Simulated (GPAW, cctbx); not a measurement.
## Ag2HgSbBr6: deformation density and structure factors from DFT

Question: by how much does bonding change the X-ray structure factors of Ag2HgSbBr6, and what does a routine refinement make of it?

The start was made by putting kin elements into a known structure type; the compound need not exist, or be stable, in this form. All numbers below are calculated.

### 1. Relax the structure

The density hangs on the geometry, so cell and atoms are relaxed first, with the symmetry held. The cutoff is set higher than for the density because stress converges slowly with plane waves.

Settings: GPAW 26.7.0, PBE, 570 eV, 3×3×3 k-points, Fermi–Dirac width 0.05 eV, BFGS to 0.03 eV/Å.

```text
cell
1.0
     0.000000000    5.530500000    5.530500000
     5.530500000    0.000000000    5.530500000
     5.530500000    5.530500000    0.000000000
Hg Sb Ag Br
1 1 2 6
Direct
0.500000000 0.500000000 0.500000000
0.000000000 0.000000000 0.000000000
0.250000000 0.250000000 0.250000000
0.750000000 0.750000000 0.750000000
0.756500000 0.756500000 0.243500000
0.756500000 0.243500000 0.756500000
0.243500000 0.756500000 0.243500000
0.243500000 0.756500000 0.756500000
0.243500000 0.243500000 0.756500000
0.756500000 0.243500000 0.243500000
```

```console
$ OMP_NUM_THREADS=1 mpirun -n 4 gpaw python run.py > gpaw.log
```

```text
BFGS:    0      -21.462751        0.581149
BFGS:    1      -21.495010        0.495059
BFGS:    2      -21.594182        0.188518
BFGS:    3      -21.596130        0.177882
...
BFGS:    6      -21.627090        0.106731
BFGS:    7      -21.631172        0.040851
BFGS:    8      -21.631768        0.004137
cell  7.9539 7.9539 7.9539  60.00 60.00 60.00
volume 355.811 A^3, largest force 0.004 eV/A, largest stress 0.02 GPa
```

After 8 steps the volume has changed by +5.2 % and the energy by -0.169 eV; the largest stress left is 0.02 GPa. It took 3.2 min on 4 cores of Intel(R) Xeon(R) Platinum 8488C (Sapphire Rapids) (shared host), peak memory 1.9 GiB.

Relaxed structure: Fm-3m (no. 225), a = 11.2485 Å, b = 11.2485 Å, c = 11.2485 Å, α = 90.00°, β = 90.00°, γ = 90.00°.

```csv
atom,mult.,x,y,z
Hg1,4,1/2,0,0
Sb1,4,0,0,0
Ag1,8,1/4,3/4,3/4
Br1,24,0,0,0.7522
```

### 2. Density and charge transfer

X-rays see the whole electron density, so the PAW density is rebuilt with its core regions. Subtracting spherical free atoms from the same code cancels the cores and leaves the deformation density Δρ, the part due to bonding.

Settings: PBE, 450 eV, 3×3×3 k-points, Fermi–Dirac width 0.05 eV; primitive cell of 10 atoms.

```console
$ OMP_NUM_THREADS=1 mpirun -n 4 gpaw python run.py > gpaw.log
```

```text
|iter:   1|       0s |  -23.201661 | +0.08 |       |
|iter:   2|       1s |  -22.868426 | -1.70 | -1.32 |
|iter:   3|       2s |  -21.690603 | -1.25 | -1.37 |
...
|iter:  11|      12s |  -21.530228c| -6.55 | -5.04c|
|iter:  12|      13s |  -21.530228c| -7.10 | -5.43c|
|iter:  13|      14s |  -21.530228c| -7.64c| -5.84c|
```

```text
grid (80, 80, 80)  electrons 435.000  moved by bonding 1.858 e
deformation density beyond 0.5 A of the nuclei: max 0.062, min -0.063 e/A^3
atom        x       y       z   Voronoi charge  moment
Hg1    0.5000  0.5000  0.5000      0.307       0.00
Sb2    0.0000  0.0000  0.0000      0.351       0.00
Ag3    0.2500  0.2500  0.2500      0.409       0.00
Ag4    0.7500  0.7500  0.7500      0.409       0.00
Br5    0.7522  0.7522  0.2478     -0.246       0.00
Br6    0.7522  0.2478  0.7522     -0.246       0.00
Br7    0.2478  0.7522  0.2478     -0.246       0.00
Br8    0.2478  0.7522  0.7522     -0.246       0.00
Br9    0.2478  0.2478  0.7522     -0.246       0.00
Br10   0.7522  0.2478  0.2478     -0.246       0.00
mean inner potential of superposed free atoms 10.955 V
total magnetic moment 0.000 muB
```

Deformation density in a plane through the shortest contact of the Sb atom at the origin, in 0.01 e/Å³ (clipped at ±99); x from -1.6 to 4.4 Å, y from 2.4 down to -2.4 Å:

```text
  1   2   2  -2   .  -2   2   2   1   0   0   0   0   0   1   1
  0   1   1   0  -2   0   1   1   0   0   0   0   0   0   0   1
  0   0   1   3   4   3   1   0   0   0   1   1   1   0   0   0
  0  -1  -2   0   2   0  -2  -1   0   1   2   2   2   1   0   0
  1  -2  -4  -2   0  -2  -4  -2   1   1   2   4   2   1   1  -1
  3   0  -2   0   .   0  -2   0   3   0  -2   .  -1  -1   1  -1
  4   2   0   .   .   .   0   2   4  -2   .   .   .  -3   2  -1
  3   0  -2   0   .   0  -2   0   3   0  -2   .  -1  -1   1  -1
  1  -2  -4  -2   0  -2  -4  -2   1   1   2   4   2   1   1  -1
  0  -1  -2   0   2   0  -2  -1   0   1   2   2   1   1   0   0
  0   0   1   3   4   3   1   0   0   0   1   1   1   0   0   0
  0   1   1   0  -2   0   1   1   0   0   0   0   0   0   0   1
  1   2   2  -2   .  -2   2   2   1   0   0   0   0   0   1   1
```

Atoms in or within 0.15 Å of the plane: Sb (0.0, 0.0), Br (2.8, 0.0) Å. Dots mark points within about 0.45 Å of a nucleus; large values next to them are atomic features.

Br gains most (-0.25 e) and Ag loses most (+0.41 e), as electronegativity suggests. Such charges fall far short of formal ones, since overlapping free atoms already put density on their neighbours. Along the shortest contact from the Sb atom at the map's origin, Sb–Br at 2.79 Å, Δρ is +0.04 e/Å³ at the midpoint and highest, +0.05, 1.54 Å from Sb (points within 0.5 Å of a nucleus left out): little piles up between the atoms. At the midpoints of other shortest contacts it is +0.01 (Hg–Br, 2.84 Å) e/Å³. Point values carry grid noise of about 0.01 e/Å³. The run needed 13 iterations, 29 s.

### 3. From the density to structure factors

The Fourier components of Δρ, added to those of the free atoms, give the static X-ray structure factors; the Mott–Bethe relation turns them into the Fourier components V of the potential that fast electrons feel.

```text
static structure factors of the conventional cell: F in electrons, V (Mott-Bethe) in volts
   h  k  l      d  |F| table  |F| free   |F| DFT   change   |V| free  |V| DFT  change %
   1  1  1  6.4943   104.831   104.750   104.653   -0.097     0.028    0.014    -48.1
   0  2  0  5.6242   406.281   406.143   407.160    1.017     2.237    2.134     -4.6
   0  2  2  3.9769   569.628   569.375   565.880   -3.495     2.589    2.767      6.9
   1  3  1  3.3916   116.038   115.902   115.849   -0.053     0.145    0.147      1.4
   2  2  2  3.2472   582.027   581.885   583.901    2.016     3.729    3.660     -1.8
   0  4  0  2.8121  1454.685  1454.623  1455.556    0.933     7.257    7.233     -0.3
   1  3  3  2.5806   124.224   124.143   124.309    0.166     0.235    0.231     -1.5
   0  4  2  2.5152   353.019   353.767   353.802    0.035     1.506    1.505     -0.0
   2  4  2  2.2961   506.813   506.041   507.172    1.131     1.931    1.912     -1.0
   3  3  3  2.1648   131.393   131.267   131.591    0.324     0.288    0.283     -1.7
   1  5  1  2.1648    85.311    85.161    84.829   -0.332     0.062    0.067      8.0
   0  4  4  1.9885  1302.365  1301.832  1301.830   -0.002     5.569    5.569      0.0
   1  5  3  1.9013    94.193    93.978    94.030    0.052     0.123    0.123     -0.5
   2  4  4  1.8748   325.447   325.596   324.936   -0.660     1.151    1.158      0.6
```

The largest X-ray change is -3.50 e on 022, 0.6 % of |F|. For electrons V goes as (Z − F)/g², so a change of F counts against Z − F, which is small at low angle and wherever the atoms' terms cancel: |V| of 022 moves by +6.9 % (2.59 to 2.77 V) against -0.6 % in |F|. The tabulated Hartree–Fock atoms differ from the free DFT atoms by up to 0.77 e, so the choice of reference atom matters too.

### 4. What a spherical-atom refinement makes of it

Routine crystallography fits spherical atoms. To see the bias, intensities are simulated from tabulated atoms plus the DFT change ΔF, so that bonding alone can misfit (16360 reflections of the full sphere, merged to the counts below, to 0.45 Å, 0.5 % proportional noise plus counting noise, assumed isotropic U as listed, Δρ smeared by the mean U) and refined with cctbx over different ranges.

| range | data | R1 | GooF | U Hg1 (true 0.0028) | U Sb1 (true 0.0034) | U Ag1 (true 0.0035) | U Br1 (true 0.0039) | largest shift (Å) | Δρ max, min (e/Å³) |
| --- | --- | --- | --- | --- | --- | --- | --- | --- | --- |
| all data | 469 | 0.0028 | 1.03 | 0.0028 | 0.0034 | 0.0035 | 0.0039 | 0.0000 | 0.33, -0.27 |
| low resolution, d > 0.84 | 93 | 0.0018 | 1.05 | 0.0028 | 0.0035 | 0.0035 | 0.0039 | 0.0001 | 0.09, -0.10 |
| high order, d < 0.75 | 347 | 0.0034 | 1.03 | 0.0028 | 0.0034 | 0.0035 | 0.0039 | 0.0000 | 0.24, -0.21 |
| occupancies free, d > 0.7 | 144 | 0.0020 | 1.04 | 0.0028 | 0.0034 | 0.0036 | 0.0039 | 0.0000 | 0.16, -0.14 |

With all data GooF is 1.03, so at this noise the bonding hardly shows; the top residual peak lies 2.40 Å from Ag and 2.46 Å from Br. No U is off by more than 3 s.u. at low resolution. With Hg1 held at 1 and the scale free, the other occupancies refine to Sb1 1.000(0.001), Ag1 1.001(0.001) and Br1 1.001(0.001), within three s.u. of full.

### 5. Answer

Bonding moves 1.86 e in the primitive cell of Ag2HgSbBr6 and changes the structure factors of the conventional cell in the table above by at most 3.50 e (022, 0.6 %). The shortest bond, Sb–Br, has Δρ = +0.04 e/Å³ at its midpoint. With all data GooF is 1.03, so at this noise the bonding hardly shows. Limits: static density, frozen cores, no spin–orbit coupling.

[Outputs are excerpts: Python notices, other lines and further rows are left out; steps that failed or that the build refused (PBEsol, TPSS) are not shown.]

[Logs are printed without paths, hosts, clocks, repeated set-up lines and the standing remarks that a program may print on its own settings, such as how far it seeks lower states.]
